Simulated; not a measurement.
# From contact to tunnelling in a linear Ga chain, part 2 of 5

Wanted: the passage from contact to tunnelling in a linear Ga chain.

DFT PBE, plane waves, PAW; relaxation of a chain's period (the session's first sound run).

So far. Step 2 (Relaxation of atoms and period): The cell's length comes to 2.289 Å with no moment.

## Step 3: Bands of the perfect wire

This step: DFT PBE, plane waves, PAW; channels and complex bands of a perfect chain.

At the relaxed period the Bloch states of the perfect chain are found at each energy: those that move forward count the open channels, and those that decay describe how a disturbance dies away inside the wire itself. An energy step of 0.035 eV is under the 0.039 eV that the program asks for its thermal average at 300 K.

Input file input.yaml:

```yaml
crystal:
  lattice:
    - [7.5, 0.0, 0.0]
    - [0.0, 7.5, 0.0]
    - [0.0, 0.0, 2.2885040589]
  atoms:
    - { symbol: Ga, position: [0.5, 0.5, 0.0] }
kpoints:
  mp_grid: { grid: [1, 1, 35] }
scf:
  occupations: { method: fermi_dirac, width: 0.05 }
hamiltonian:
  xc: pbe
output:
  transmission:
    e_range: [-2, 2]
    de: 0.035
    kmesh: [1, 1]
    reduced_basis: true
    leads: [[0, 0]]
```

Run with:

```
$ dft run input.yaml --threads 4 --pin off --max-ram 8192MiB --backend cpu --events-out ev --progress --plain --runs-dir out
```

Numbers of over 12 decimals in the logs are rounded to 6 here.

Log:

```text
[...]
Crystal: 1 atoms, lattice volume = 128.728 Å³
Basis set: ecut = 420 eV, 2511 PW (Γ)
Bands: 11, of which v1, the nominal top of the filled ones, is band 7 counted from 1 (6 counted from 0)
Symmetry: 16 space group operations
[...]
k-points: 18 of 35
[...]
SCF iter   1: F=—  HF=-3781.669201 eV  |F-HF|=—  |Δ(HF+E_count)|=         —  Δρ=2.76e-3  dr2=2.91e-3  ethr=1.77e-3  ⟨swp⟩=5.7  Hψ=1248  notcnv=0
[...]
SCF iter   6: F=-3781.669988 eV  HF=-3781.669988 eV  |F-HF|=1.40e-9  |Δ(HF+E_count)|=   1.66e-7  Δρ=3.60e-6  dr2=2.62e-8  ethr=7.69e-10  ⟨swp⟩=5.3  Hψ=824  notcnv=0
SCF 1 converged in 6 iterations: F = -3781.669988 eV  dr2 = 2.62e-8
[...]
transmission: 3 of 18 steps passed
transmission: 6 of 18 steps passed
[...]
transmission: 18 of 18 steps passed
SCF converged after 6 iterations
Free energy (F): -3781.669988 eV
[...]
Internal energy: -3781.662207 eV  (E = F + TS)
E sigma→0 (E₀):  -3781.666097 eV
Entropy (-TS):   -0.007781 eV (-7.781 meV/atom)
Fermi energy:    -2.098336 eV
[...]
--- Band table (eV; the first three rows and the last of 18) ---
  k-point 0: bands = [... 3 lower, -16.9768, -16.9768, -9.9609, -2.5973, -2.5973, 0.8275, 2.3074, 3.7792]
  k-point 1: bands = [... 3 lower, -16.9821, -16.9821, -9.9402, -2.5710, -2.5710, 0.8504, 2.3306, 3.8022]
  k-point 2: bands = [... 3 lower, -16.9976, -16.9976, -9.8778, -2.4921, -2.4921, 0.9190, 2.4003, 3.8710]
  k-point 17: bands = [... 3 lower, -17.2495, -16.7573, -3.6912, -1.7890, 3.7375, 3.7375, 6.4117, 6.4117]
--- Transmission ---
  basis      : 497 plane waves across, 3 finite elements along
  points     : 1, standing for a mesh of 1 x 1
  filling    : by the input's occupations and mesh, since the crystals that have channels conduct as metals do. If one of these is a semiconductor, that mesh has misplaced its level
  energies   : 115 from -2.000000 to 1.990000 eV about the Fermi level, 0.035000 eV apart; the leads are filled to 0.000000 eV, and channels, transmission and decay are at -0.005000 eV
  crystal 0  : Ga1, at the sites [0, 0], period 2.2885 Å: whole cells are its period
    offset         : up to 0.0000 Å between an atom of the period and one for which it stands
    filled         : 1.8 meV under the level at which it is neutral
    channels       : 2.000000e0 a spin
    conductance    : 2.7555e14 S/m² at 300 K; may be off by some 0.0 % by where its bands' edges are placed, 0.0 % from the distance to neutral
```

Wall time 4.1 s (4 threads of Intel Xeon 6975P-C (Granite Rapids), shared host); peak memory 0.48 GiB.

The column dr2 measures how far the density is from self-consistency, as an energy; F and HF (Harris–Foulkes) agree once it is small.

This step gave:

```
energy at zero smearing                                  : -3781.6661 eV
channels at the energy nearest the Fermi level, one spin : 2
conductance of the lead as this run defines it           : 2.000 G₀
band gap                                                 : 0 eV
```

The open channels of the lead, one spin by energy, zero at the Fermi level:

```
energy (eV)  open channels of the lead, one spin
     -2.000                                    1
     -1.790                                    1
     -1.615                                    1
     -1.405                                    0
     -1.195                                    0
     -0.985                                    0
     -0.810                                    0
     -0.600                                    0
     -0.390                                    2
     -0.215                                    2
     -0.005                                    2
      0.205                                    3
      0.415                                    3
      0.590                                    3
      0.800                                    3
      1.010                                    3
      1.185                                    3
      1.395                                    3
      1.605                                    3
      1.815                                    3
```

The slowest values at each energy, most degenerate partners merged, listed up to 1.5 1/Å. Im kz of the slowest decaying states against energy, zero at the Fermi level:

```
energy (eV)  decay 1 (Å⁻¹)  decay 2 (Å⁻¹)  decay 3 (Å⁻¹)  decay 4 (Å⁻¹)
    -2.0000          0.584           1.15           1.30           1.43
    -1.7550          0.535           1.12           1.28           1.41
    -1.5100          0.482           1.09           1.25           1.39
    -1.2650         0.0544          0.420           1.06           1.23
    -0.9850         0.0720          0.336           1.03           1.20
    -0.7400         0.0774          0.237          0.993           1.17
    -0.4950         0.0760          0.959           1.14           1.30
    -0.2500         0.0677          0.924           1.11           1.28
    -0.0050         0.0497          0.888           1.08           1.25
     0.2400          0.850           1.05           1.23           1.23
     0.4850          0.810           1.02           1.20           1.21
     0.7650          0.762          0.983           1.17           1.18
     1.0100          0.718          0.949           1.14           1.15
     1.2550          0.670          0.914           1.12           1.12
     1.5000          0.619          0.878           1.09           1.10
     1.7450          0.563          0.840           1.05           1.07
```

By hand: the program gives 2.7555 × 10^14 S/m² over the cell's cross-section of 56.25 Å² = 5.625 × 10^-19 m², so one cell conducts 1.550 × 10^-4 S. Divided by G0 = 2e²/h = 7.748 × 10^-5 S this is 2.00 G0, a resistance of 6.45 kΩ.

At the computed energy nearest the Fermi level there are 2 channels a spin, and the thermal average gives 2.00 G₀.

## Step 4: Transmission between the leads, stretch of the bond -0.2 Å, k-mesh 1×1×5

This step: DFT PBE, plane waves, PAW; transmission of a junction in a chain.

System of this step: linear Ga chain. The cell holds 13 atoms: 13 Ga. Its edges and angles: a = 7.500 Å, b = 7.500 Å, c = 29.551 Å, α = 90.0°, β = 90.0°, γ = 90.0°. Vacuum lies along a and b. The structure's axis is c.

The cell is now read as a scatterer between two semi-infinite leads, named by two sites one period apart. The scattering states in its self-consistent potential are matched to the leads' states at each energy. One point across is taken, as for a wire in vacuum.

Input file input.yaml:

```yaml
crystal:
  lattice:
    - [7.5, 0.0, 0.0]
    - [0.0, 7.5, 0.0]
    - [0.0, 0.0, 29.5505527658]
  atoms:
    - { symbol: Ga, position: [0.5, 0.5, 0.0] }
    - { symbol: Ga, position: [0.5, 0.5, 0.077443697] }
    - { symbol: Ga, position: [0.5, 0.5, 0.154887394] }
    - { symbol: Ga, position: [0.5, 0.5, 0.232331091] }
    - { symbol: Ga, position: [0.5, 0.5, 0.309774789] }
    - { symbol: Ga, position: [0.5, 0.5, 0.387218486] }
    - { symbol: Ga, position: [0.5, 0.5, 0.45789412] }
    - { symbol: Ga, position: [0.5, 0.5, 0.535337817] }
    - { symbol: Ga, position: [0.5, 0.5, 0.612781514] }
    - { symbol: Ga, position: [0.5, 0.5, 0.690225211] }
    - { symbol: Ga, position: [0.5, 0.5, 0.767668909] }
    - { symbol: Ga, position: [0.5, 0.5, 0.845112606] }
    - { symbol: Ga, position: [0.5, 0.5, 0.922556303] }
kpoints:
  mp_grid: { grid: [1, 1, 5] }
scf:
  occupations: { method: fermi_dirac, width: 0.05 }
hamiltonian:
  xc: pbe
output:
  transmission:
    e_range: [-2, 2]
    de: 0.035
    kmesh: [1, 1]
    reduced_basis: true
    leads: [[12, 0]]
  dos: { projected: true, e_range: [-4, 3] }
  write_potential: true
  write_density: true
  volumetric_format: npy
```

Log:

```text
[...]
Crystal: 13 atoms, lattice volume = 1662.219 Å³
Basis set: ecut = 420 eV, 32563 PW (Γ)
Bands: 102, of which v1, the nominal top of the filled ones, is band 85 counted from 1 (84 counted from 0)
Symmetry: 16 space group operations
[...]
k-points: 3 of 5
[...]
SCF iter   1: F=—  HF=-49161.444341 eV  |F-HF|=—  |Δ(HF+E_count)|=         —  Δρ=2.61e-3  dr2=8.74e-2  ethr=1.77e-3  ⟨swp⟩=5.7  Hψ=1037  notcnv=0  defer=1
[...]
SCF iter   8: F=-49161.456760 eV  HF=-49161.456760 eV  |F-HF|=4.86e-8  |Δ(HF+E_count)|=   4.04e-8  Δρ=1.56e-6  dr2=3.36e-8  ethr=5.92e-11  ⟨swp⟩=11.0  Hψ=1043  notcnv=0
SCF 1 converged in 8 iterations: F = -49161.456760 eV  dr2 = 3.36e-8
[...]
transmission: 37 of 222 steps passed
transmission: 74 of 222 steps passed
[...]
transmission: 222 of 222 steps passed
WARN: The output density's exchange-correlation potential varies sharply where the density is thin. Do not read a vacuum level from v_tot or v_xc, or from such a field of the output density. On a cell that repeats whose density bears no net charge and no dipole along the vacuum's axis use v_es (v_loc + v_h of the components); under efield.dipole_correction with no amplitude use v_es + v_field, which holds any externa [...]
SCF converged after 8 iterations
Free energy (F): -49161.456760 eV
[...]
Internal energy: -49161.348098 eV  (E = F + TS)
E sigma→0 (E₀):  -49161.402429 eV
Entropy (-TS):   -0.108663 eV (-8.359 meV/atom)
Fermi energy:    -2.098124 eV
[...]
--- Band table (eV) ---
  k-point 0: bands = [... 81 lower, -2.4309, -2.4020, -2.4020, -1.8644, -1.8644, -1.8239, -1.8239, -1.2463, ... 13 higher]
  k-point 1: bands = [... 81 lower, -2.4865, -2.3309, -2.3309, -1.9890, -1.9890, -1.6853, -1.6853, -1.5241, ... 13 higher]
  k-point 2: bands = [... 81 lower, -2.5369, -2.2330, -2.2330, -2.1166, -2.1166, -1.7445, -1.5165, -1.5165, ... 13 higher]
--- Transmission ---
  basis      : 497 plane waves across, 37 finite elements along
  points     : 1, standing for a mesh of 1 x 1
[...]
crystal 0  : Ga1, at the sites [12, 0], period 2.2885 Å, over 29.75 Å; its Hamiltonian steps by up to 4.2 meV
[...]
filled         : 4.6 meV over the level at which it is neutral
    channels       : 2.000000e0 a spin
[...]
junction   : crystal 0 to crystal 0, -1.84 to 25.42 Å
    transmission   : 1.965960e0 a spin
    error estimate : 7.129683e-4 a spin from the reduction of the transverse basis, at the most 2.393459e-3 at -0.425000 eV
    conductance    : 2.7070e14 S/m² at 300 K (2.7068e14 on every other energy)
    error estimate : 0.0 % from the energy spacing and 0.0 % from band edges of the leads and from resonances (wavevectors taken as independent; lower de), 0.0 % from the reduction of the transverse basis, 0.0 % from the steps of its leads' Hamiltonians or their offsets (lay more layers), 0.0 % from the distance to neutral
    resistance     : 6.5513e-5 Ω µm² beyond half of each lead's own
```

Run time: 21 s. Hardware: 4 threads; peak memory 2.8 GiB; 75 s of CPU time.

Numbers from this step:

| Item | Value |
| --- | --- |
| energy at zero smearing | -49161.4024 eV |
| transmission at the energy nearest the Fermi level, one spin | 1.966 |
| step of the lead's Hamiltonian | 4.2 meV |
| conductance of the lead as this run defines it | 2.001 G₀ |
| conductance of the junction | 1.965 G₀ |

The transmission, one spin by energy, zero at the Fermi level:

energy (eV), transmission, one spin and a bar:
```
   -2.000       1.00 ##########
   -1.790       1.00 ##########
   -1.615       0.99 ##########
   -1.405       0.00 
   -1.195       0.00 
   -0.985       0.00 
   -0.810       0.00 
   -0.600       0.00 
   -0.390       1.80 ###################
   -0.215       1.95 ####################
   -0.005       1.97 ####################
    0.205       2.08 #####################
    0.415       2.71 ############################
    0.590       2.79 #############################
    0.800       2.83 #############################
    1.010       2.85 ##############################
    1.185       2.87 ##############################
    1.395       2.88 ##############################
    1.605       2.89 ##############################
    1.815       2.90 ##############################
```

The open channels of the lead, one spin by energy, zero at the Fermi level:

energy (eV), open channels of the lead, one spin and a bar:
```
    -2.00       1.00 ##########
    -1.90       1.00 ##########
    -1.79       1.00 ##########
    -1.69       1.00 ##########
    -1.58       1.00 ##########
    -1.48       0.00 
    -1.37       0.00 
    -1.23       0.00 
    -1.12       0.00 
    -1.02       0.00 
    -0.92       0.00 
    -0.81       0.00 
    -0.70       0.00 
    -0.60       0.00 
    -0.49       2.00 ####################
    -0.39       2.00 ####################
    -0.28       2.00 ####################
    -0.18       2.00 ####################
    -0.07       2.00 ####################
    -0.01       2.00 ####################
     0.07       2.00 ####################
     0.17       2.00 ####################
     0.28       3.00 ##############################
     0.38       3.00 ##############################
     0.48       3.00 ##############################
     0.59       3.00 ##############################
     0.69       3.00 ##############################
     0.80       3.00 ##############################
     0.91       3.00 ##############################
     1.01       3.00 ##############################
     1.11       3.00 ##############################
     1.22       3.00 ##############################
     1.36       3.00 ##############################
     1.47       3.00 ##############################
     1.57       3.00 ##############################
     1.68       3.00 ##############################
     1.78       3.00 ##############################
     1.89       3.00 ##############################
     1.99       3.00 ##############################
```

Projected DOS an atom over height of the atomic layer and energy from the Fermi level. Layers: Ga Ga Ga Ga Ga Ga Ga Ga Ga Ga Ga Ga Ga (hydrogen named only where alone); broadened by a Gaussian of 0.15 eV, since few k-points sample the long cell.

Ten even steps from '_' (0.01 states/eV) to '@' (1.83 states/eV), each cell a mean:
```
--==--==----==--==--==--==
--------------------------
====--==----==--====--++--
++==++==----==++==++++==++
++==++++====++++==++++==++
==++++========++++==++++++
######++****++######******
@@%%%%%%@@@@%%%%%%@@@@@@@@
========++++==============
__________________________
__________________________
__________________________
..........................
........____..............
__________________________
__________________________
__________________________
__________________________
______..____..________..__
______..____..________..__
__________________________
__________________________
```
Columns: height of the atomic layer (Å) from 2.29 to 29.6; rows upwards: energy from the Fermi level (eV) from -3.98 to 1.47.

By hand: the program gives 2.7070 × 10^14 S/m² over the cell's cross-section of 56.25 Å² = 5.625 × 10^-19 m², so one cell conducts 1.523 × 10^-4 S. Divided by G0 = 2e²/h = 7.748 × 10^-5 S this is 1.97 G0, a resistance of 6.57 kΩ.

The conductance is 1.97 G₀, with 2 channels a spin open in the lead. The lead's Hamiltonian steps by 4.2 meV, which the program lets pass, though it counts in the error estimate.

(Continued in part 3 of 5.)

[Logs are printed without paths, hosts, clocks, repeated set-up lines and the standing remarks that a program may print on its own settings, such as how far it seeks lower states.]

[Hosts, paths, dates, database ids (printed as entryN), source tags and the programs' standing remarks are cut or masked in the printed files.]
